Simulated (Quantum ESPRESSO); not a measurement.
# Grüneisen parameters and expansion of CdF2 (Fm-3m), part 3 of 8

Which modes of CdF2 drive its thermal expansion?

Quantum ESPRESSO 7.5; DFT PBE, scalar-relativistic, plane waves, SSSP efficiency pseudopotentials.

So far. Step 2 (Probe on a coarse mesh): The start is under 6.1 GPa at this level and looks like an insulator or semiconductor on this mesh. Step 3 (Relaxation): After the last step pw.x solved the final cell once more on a basis chosen for it, which moves the energy without moving the atoms.

**4. Ground state at this cell**

A tight ground state at this cell gives the energy of this member; its pressure is the stress at this cutoff, which can carry an offset from the finite basis.

scf.in reads:

```
&CONTROL
  calculation = 'scf'
  prefix      = 'x'
  outdir      = './tmp'
  pseudo_dir  = './pseudo'
  tprnfor     = .true.
  tstress     = .true.
/
&SYSTEM
  ibrav       = 0
  nat         = 3
  ntyp        = 2
  ecutwfc     = 60.0
  ecutrho     = 480.0
  occupations = 'fixed'
  nbnd        = 15
/
&ELECTRONS
  conv_thr         = 1.0d-12
  mixing_beta      = 0.7
  electron_maxstep = 100
/
ATOMIC_SPECIES
 Cd    112.4140  Cd.upf
 F      18.9984  F.upf
CELL_PARAMETERS angstrom
     0.000000000    2.742626581    2.742626581
     2.742626581    0.000000000    2.742626581
     2.742626581    2.742626581    0.000000000
ATOMIC_POSITIONS crystal
 Cd     0.000000000   0.000000000   0.000000000
 F      0.250000000   0.250000000   0.250000000
 F      0.750000000   0.750000000   0.750000000
K_POINTS automatic
 8 8 8 0 0 0
```

Started as:

```sh
$ OMP_NUM_THREADS=1 mpirun -n 8 pw.x -nk 8 -in scf.in > scf.out
```

The log of the run:

```text
[banner, memory and clock lines left out]
Program PWSCF v.7.5

     file Cd.upf: wavefunction(s)  4D renormalized
     Message from routine setup:
     using ibrav=0 with symmetry is DISCOURAGED, use correct ibrav instead

     G-vector sticks info

     bravais-lattice index     =            0
     lattice parameter (alat)  =       7.3296  a.u.
     unit-cell volume          =     278.4368 (a.u.)^3
     number of atoms/cell      =            3
     number of atomic types    =            2
     number of electrons       =        26.00
     number of Kohn-Sham states=           15
     kinetic-energy cutoff     =      60.0000  Ry
     charge density cutoff     =     480.0000  Ry
     scf convergence threshold =      1.0E-12
     mixing beta               =       0.7000
     number of iterations used =            8  plain     mixing
     Exchange-correlation=  SLA  PW   PBX  PBC
                           (   1   4   3   4   0   0   0)

     celldm(1)=   7.329605  celldm(2)=   0.000000  celldm(3)=   0.000000
     celldm(4)=   0.000000  celldm(5)=   0.000000  celldm(6)=   0.000000

     crystal axes: (cart. coord. in units of alat)
               a(1) = (   0.000000   0.707107   0.707107 )
               a(2) = (   0.707107   0.000000   0.707107 )
               a(3) = (   0.707107   0.707107   0.000000 )

     reciprocal axes: (cart. coord. in units 2 pi/alat)
               b(1) = ( -0.707107  0.707107  0.707107 )
               b(2) = (  0.707107 -0.707107  0.707107 )
               b(3) = (  0.707107  0.707107 -0.707107 )

     PseudoPot. # 1 for Cd read from file:
     ./pseudo/Cd.upf
     Pseudo is Ultrasoft + core correction, Zval = 12.0
     Using radial grid of 1239 points,  6 beta functions with:
                l(1) =   0
                l(2) =   0
                l(3) =   1
                l(4) =   1
                l(5) =   2
                l(6) =   2
     Q(r) pseudized with 0 coefficients

     PseudoPot. # 2 for F  read from file:
     ./pseudo/F.upf
     Pseudo is Ultrasoft, Zval =  7.0
     Using radial grid of  799 points,  4 beta functions with:
                l(1) =   0
                l(2) =   0
                l(3) =   1
                l(4) =   1
     Q(r) pseudized with  8 coefficients,  rinner =    0.950   0.950   0.950

     atomic species   valence    mass     pseudopotential
     Cd               12.00   112.41400     Cd( 1.00)
     F                 7.00    18.99840     F ( 1.00)

     48 Sym. Ops., with inversion, found

   Cartesian axes

     site n.     atom                  positions (alat units)
         1        Cd     tau(   1) = (   0.0000000   0.0000000   0.0000000  )
         2        F      tau(   2) = (   0.3535534   0.3535534   0.3535534  )
         3        F      tau(   3) = (   1.0606602   1.0606602   1.0606602  )

     number of k points=    29
                       cart. coord. in units 2pi/alat
        k(    1) = (   0.0000000   0.0000000   0.0000000), wk =   0.0039062
        k(    2) = (   0.0883883   0.0883883  -0.0883883), wk =   0.0312500
        k(    3) = (   0.1767767   0.1767767  -0.1767767), wk =   0.0312500
        k(    4) = (   0.2651650   0.2651650  -0.2651650), wk =   0.0312500
        k(    5) = (  -0.3535534  -0.3535534   0.3535534), wk =   0.0156250
        k(    6) = (   0.1767767   0.0000000   0.0000000), wk =   0.0234375
        k(    7) = (   0.2651650   0.0883883  -0.0883883), wk =   0.0937500
        k(    8) = (   0.3535534   0.1767767  -0.1767767), wk =   0.0937500
        k(    9) = (  -0.2651650  -0.4419417   0.4419417), wk =   0.0937500
        k(   10) = (  -0.1767767  -0.3535534   0.3535534), wk =   0.0937500
        k(   11) = (  -0.0883883  -0.2651650   0.2651650), wk =   0.0937500
        k(   12) = (   0.0000000  -0.1767767   0.1767767), wk =   0.0468750
        k(   13) = (   0.3535534   0.0000000   0.0000000), wk =   0.0234375
        k(   14) = (   0.4419417   0.0883883  -0.0883883), wk =   0.0937500
        k(   15) = (  -0.1767767  -0.5303301   0.5303301), wk =   0.0937500
        k(   16) = (  -0.0883883  -0.4419417   0.4419417), wk =   0.0937500
[...]
k(   22) = (   0.3535534   0.1767767   0.0000000), wk =   0.0937500
        k(   23) = (  -0.2651650  -0.4419417   0.6187184), wk =   0.1875000
        k(   24) = (  -0.1767767  -0.3535534   0.5303301), wk =   0.0937500
        k(   25) = (  -0.1767767  -0.5303301   0.7071068), wk =   0.0937500
        k(   26) = (  -0.0883883  -0.4419417   0.6187184), wk =   0.1875000
        k(   27) = (   0.0000000  -0.3535534   0.5303301), wk =   0.0937500
        k(   28) = (  -0.7071068   0.1767767  -0.0000000), wk =   0.0468750
        k(   29) = (  -0.7071068   0.3535534   0.0000000), wk =   0.0234375

     Dense  grid:    49493 G-vectors     FFT dimensions: (  54,  54,  54)

     Smooth grid:    17477 G-vectors     FFT dimensions: (  40,  40,  40)

     Initial potential from superposition of free atoms

     starting charge      25.9951, renormalised to      26.0000
     Starting wfcs are   17 randomized atomic wfcs

     per-process dynamical memory:    39.9 Mb

     Self-consistent Calculation

     iteration #  1     ecut=    60.00 Ry     beta= 0.70
     Davidson diagonalization with overlap
     ethr =  1.00E-02,  avg # of iterations =  2.0

     total energy              =    -219.48754877 Ry
     estimated scf accuracy    <       0.34506165 Ry

     iteration #  2     ecut=    60.00 Ry     beta= 0.70
     Davidson diagonalization with overlap
     ethr =  1.33E-03,  avg # of iterations =  2.9

     total energy              =    -219.57519892 Ry
     estimated scf accuracy    <       0.33870899 Ry

     iteration #  3     ecut=    60.00 Ry     beta= 0.70
     Davidson diagonalization with overlap
     ethr =  1.30E-03,  avg # of iterations =  2.0

     total energy              =    -219.64189409 Ry
     estimated scf accuracy    <       0.00504686 Ry

     iteration #  4     ecut=    60.00 Ry     beta= 0.70
     Davidson diagonalization with overlap
     ethr =  1.94E-05,  avg # of iterations =  2.9

     total energy              =    -219.64378416 Ry
     estimated scf accuracy    <       0.00052302 Ry

     iteration #  5     ecut=    60.00 Ry     beta= 0.70
     Davidson diagonalization with overlap
     ethr =  2.01E-06,  avg # of iterations =  2.5

     total energy              =    -219.64378934 Ry
     estimated scf accuracy    <       0.00003924 Ry

     iteration #  6     ecut=    60.00 Ry     beta= 0.70
     Davidson diagonalization with overlap
     ethr =  1.51E-07,  avg # of iterations =  2.4

     total energy              =    -219.64380530 Ry
     estimated scf accuracy    <       0.00000379 Ry

     iteration #  7     ecut=    60.00 Ry     beta= 0.70
     Davidson diagonalization with overlap
     ethr =  1.46E-08,  avg # of iterations =  2.6

     total energy              =    -219.64380561 Ry
     estimated scf accuracy    <       0.00000063 Ry

     iteration #  8     ecut=    60.00 Ry     beta= 0.70
     Davidson diagonalization with overlap
     ethr =  2.42E-09,  avg # of iterations =  2.8

     total energy              =    -219.64380587 Ry
     estimated scf accuracy    <       0.00000007 Ry

     iteration #  9     ecut=    60.00 Ry     beta= 0.70
     Davidson diagonalization with overlap
     ethr =  2.74E-10,  avg # of iterations =  2.3

     total energy              =    -219.64380589 Ry
     estimated scf accuracy    <          2.1E-10 Ry

     iteration # 10     ecut=    60.00 Ry     beta= 0.70
     Davidson diagonalization with overlap
     ethr =  7.94E-13,  avg # of iterations =  6.1

     total energy              =    -219.64380589 Ry
     estimated scf accuracy    <          1.2E-10 Ry

     iteration # 11     ecut=    60.00 Ry     beta= 0.70
     Davidson diagonalization with overlap
     ethr =  4.70E-13,  avg # of iterations =  3.0

     total energy              =    -219.64380589 Ry
     estimated scf accuracy    <          2.0E-10 Ry

     iteration # 12     ecut=    60.00 Ry     beta= 0.70
     Davidson diagonalization with overlap
     ethr =  4.70E-13,  avg # of iterations =  2.1

     End of self-consistent calculation

          k = 0.0000 0.0000 0.0000 (  2133 PWs)   bands (ev):

   -16.7002 -15.7384  -1.5463  -1.5463  -1.5463  -0.5128  -0.5128   2.9718
     2.9718   2.9718   3.3189   3.3189   3.3189   6.7052  16.2635

          k = 0.0884 0.0884-0.0884 (  2169 PWs)   bands (ev):

   -16.6573 -15.7760  -1.4942  -1.4942  -1.4006  -0.5271  -0.5271   2.5081
     2.8621   2.8621   3.2367   3.3423   3.3423   7.2652  15.5569

          k = 0.1768 0.1768-0.1768 (  2178 PWs)   bands (ev):

   -16.5402 -15.8789  -1.3749  -1.3749  -1.0113  -0.5375  -0.5375   1.8192
     2.5935   2.5935   2.7676   3.3866   3.3866   8.5123  14.3923

          k = 0.2652 0.2652-0.2652 (  2184 PWs)   bands (ev):

   -16.3780 -16.0248  -1.2787  -1.2787  -0.5343  -0.4929  -0.4929   1.3591
     2.1339   2.3016   2.3016   3.4239   3.4239   9.8590  13.3625

          k =-0.3536-0.3536 0.3536 (  2186 PWs)   bands (ev):

   -16.2256 -16.1699  -1.2502  -1.2502  -0.4503  -0.4503  -0.2891   1.2541
     1.7664   2.1694   2.1694   3.4382   3.4382  10.5975  12.7939

          k = 0.1768 0.0000 0.0000 (  2169 PWs)   bands (ev):

   -16.6441 -15.7868  -1.4677  -1.4677  -1.3657  -0.5782  -0.4982   2.4192
     2.7216   2.7216   3.3294   3.3916   3.3916   7.4067  15.4312

          k = 0.2652 0.0884-0.0884 (  2176 PWs)   bands (ev):

   -16.5553 -15.8630  -1.3572  -1.3572  -1.0731  -0.6447  -0.4875   1.8224
     2.4361   2.4654   3.2465   3.3480   3.4538   8.3554  14.6041

          k = 0.3536 0.1768-0.1768 (  2162 PWs)   bands (ev):

   -16.4147 -15.9862  -1.2428  -1.2428  -0.6561  -0.6273  -0.4597   1.2824
     2.1042   2.1480   2.8369   3.3840   3.4914   9.6333  13.7385

          k =-0.2652-0.4419 0.4419 (  2182 PWs)   bands (ev):

   -16.2551 -16.1343  -1.2061  -1.1857  -0.5243  -0.4554  -0.3401   1.0218
     1.8324   2.0360   2.4483   3.4291   3.4878  10.6349  13.0784

          k =-0.1768-0.3536 0.3536 (  2193 PWs)   bands (ev):

   -16.3050 -16.0873  -1.2272  -1.1880  -0.5409  -0.4699  -0.3997   1.0501
     1.9725   2.1952   2.3322   3.4480   3.4606  10.3863  13.2804

          k =-0.0884-0.2652 0.2652 (  2183 PWs)   bands (ev):

   -16.4632 -15.9444  -1.2984  -1.2741  -0.7924  -0.6090  -0.4805   1.4140
     2.2707   2.5074   2.6596   3.3921   3.4573   9.2170  14.0651

          k = 0.0000-0.1768 0.1768 (  2183 PWs)   bands (ev):

   -16.5909 -15.8334  -1.4126  -1.4112  -1.1851  -0.5818  -0.5092   2.0244
     2.5681   2.7769   3.0749   3.3463   3.4139   8.0029  14.9081

          k = 0.3536 0.0000 0.0000 (  2181 PWs)   bands (ev):

   -16.5051 -15.9010  -1.2391  -1.2391  -0.9221  -0.8045  -0.4627   1.5435
     2.1224   2.1224   3.3582   3.5460   3.5460   8.8421  14.2523

          k = 0.4419 0.0884-0.0884 (  2181 PWs)   bands (ev):

   -16.4060 -15.9822  -1.1188  -1.0967  -0.8785  -0.6274  -0.4427   1.1322
     1.8117   1.8346   3.3427   3.4588   3.6059   9.8248  13.8008

          k =-0.1768-0.5303 0.5303 (  2188 PWs)   bands (ev):

   -16.2843 -16.0904  -1.1213  -1.0114  -0.7077  -0.4623  -0.4122   0.8034
     1.6982   1.7340   2.9719   3.4597   3.6028  10.8154  13.5730

          k =-0.0884-0.4419 0.4419 (  2194 PWs)   bands (ev):

   -16.2171 -16.1578  -1.1355  -0.9999  -0.5792  -0.5206  -0.4055   0.6977
     1.8803   1.9435   2.5080   3.5074   3.5425  10.9784  13.7485

          k = 0.0000-0.3536 0.3536 (  2181 PWs)   bands (ev):

[...]
k = 0.5303-0.0000 0.0000 (  2185 PWs)   bands (ev):

[...]
k =-0.0884-0.6187 0.6187 (  2187 PWs)   bands (ev):

[...]
k = 0.0000-0.5303 0.5303 (  2201 PWs)   bands (ev):

[...]
k =-0.7071 0.0000 0.0000 (  2200 PWs)   bands (ev):

[...]
k = 0.3536 0.1768 0.0000 (  2170 PWs)   bands (ev):

   -16.4592 -15.9432  -1.2443  -1.2165  -0.7886  -0.7261  -0.4610   1.3298
     2.1502   2.1798   3.1229   3.3645   3.5428   9.2759  14.1217

          k =-0.2652-0.4419 0.6187 (  2194 PWs)   bands (ev):

   -16.3287 -16.0564  -1.1615  -1.0863  -0.6936  -0.5038  -0.4367   0.9001
     1.8753   2.0492   2.7481   3.3908   3.5965  10.3756  13.7060

          k =-0.1768-0.3536 0.5303 (  2204 PWs)   bands (ev):

   -16.2026 -16.1747  -1.1349  -1.0526  -0.5465  -0.5347  -0.3693   0.7513
     1.7246   2.1392   2.4552   3.4077   3.6076  10.9592  13.4519

          k =-0.1768-0.5303 0.7071 (  2183 PWs)   bands (ev):

   -16.3225 -16.0495  -1.1072  -0.9200  -0.8547  -0.4612  -0.4437   0.8247
     1.5565   1.7091   3.2760   3.3658   3.7217  10.6716  13.6821

          k =-0.0884-0.4419 0.6187 (  2194 PWs)   bands (ev):

   -16.2302 -16.1336  -1.0837  -0.8512  -0.6687  -0.5402  -0.4542   0.6165
     1.4747   1.9485   2.8345   3.3784   3.7600  11.2667  14.0470

          k = 0.0000-0.3536 0.5303 (  2192 PWs)   bands (ev):

   -16.2291 -16.1401  -1.0811  -0.9002  -0.6920  -0.4865  -0.4813   0.6231
     1.6196   2.3408   2.3792   3.3881   3.7128  11.0893  14.1289

          k =-0.7071 0.1768-0.0000 (  2196 PWs)   bands (ev):

   -16.2643 -16.0926  -1.2000  -0.7174  -0.6871  -0.5118  -0.4032   0.6590
     1.2969   1.5302   3.3415   3.3645   3.8047  11.4239  13.7533

          k =-0.7071 0.3536 0.0000 (  2208 PWs)   bands (ev):

   -16.1795 -16.1795  -1.0108  -0.7153  -0.6921  -0.5822  -0.5822   0.5395
     1.3900   2.4186   2.4186   3.3260   3.8418  11.4516  15.1328

     highest occupied, lowest unoccupied level (ev):     3.8418    6.7052

!    total energy              =    -219.64380589 Ry
     estimated scf accuracy    <          9.1E-13 Ry

     The total energy is the sum of the following terms:
     one-electron contribution =     -73.73585684 Ry
     hartree contribution      =      59.13678656 Ry
     xc contribution           =     -61.70743000 Ry
     ewald contribution        =    -143.33730562 Ry

     convergence has been achieved in  12 iterations

     Forces acting on atoms (cartesian axes, Ry/au):

     atom    1 type  1   force =     0.00000000   -0.00000000   -0.00000000
     atom    2 type  2   force =     0.00000000    0.00000000    0.00000000
     atom    3 type  2   force =    -0.00000000   -0.00000000   -0.00000000

     Total force =     0.000000     Total SCF correction =     0.000000

     Computing stress (Cartesian axis) and pressure

          total   stress  (Ry/bohr**3)                   (kbar)     P=        1.06
   0.00000720   0.00000000  -0.00000000            1.06        0.00       -0.00
   0.00000000   0.00000720   0.00000000            0.00        1.06        0.00
  -0.00000000   0.00000000   0.00000720           -0.00        0.00        1.06

     XML data file, charge density, pseudopotentials, collected wavefunctions
```

It took 6.2 s on 8 MPI ranks of Arm Neoverse V2, shared host; 49 s of CPU time.

Numbers from this step:

| Quantity | Value |
| --- | --- |
| pressure | 0.1060 GPa |

On a basis chosen for the relaxed cell the pressure is 0.11 GPa, small enough for phonons.

(Continued in part 4 of 8.)

[Logs are printed without paths, hosts, clocks, repeated set-up lines and the standing remarks that a program may print on its own settings, such as how far it seeks lower states.]

[Hosts, paths, dates, database ids (printed as entryN), source tags and the programs' standing remarks are cut or masked in the printed files.]

[A step with changed settings may run another functional than the one named; its input shows which.]

[Of the runs on displaced cells, only some may be shown.]
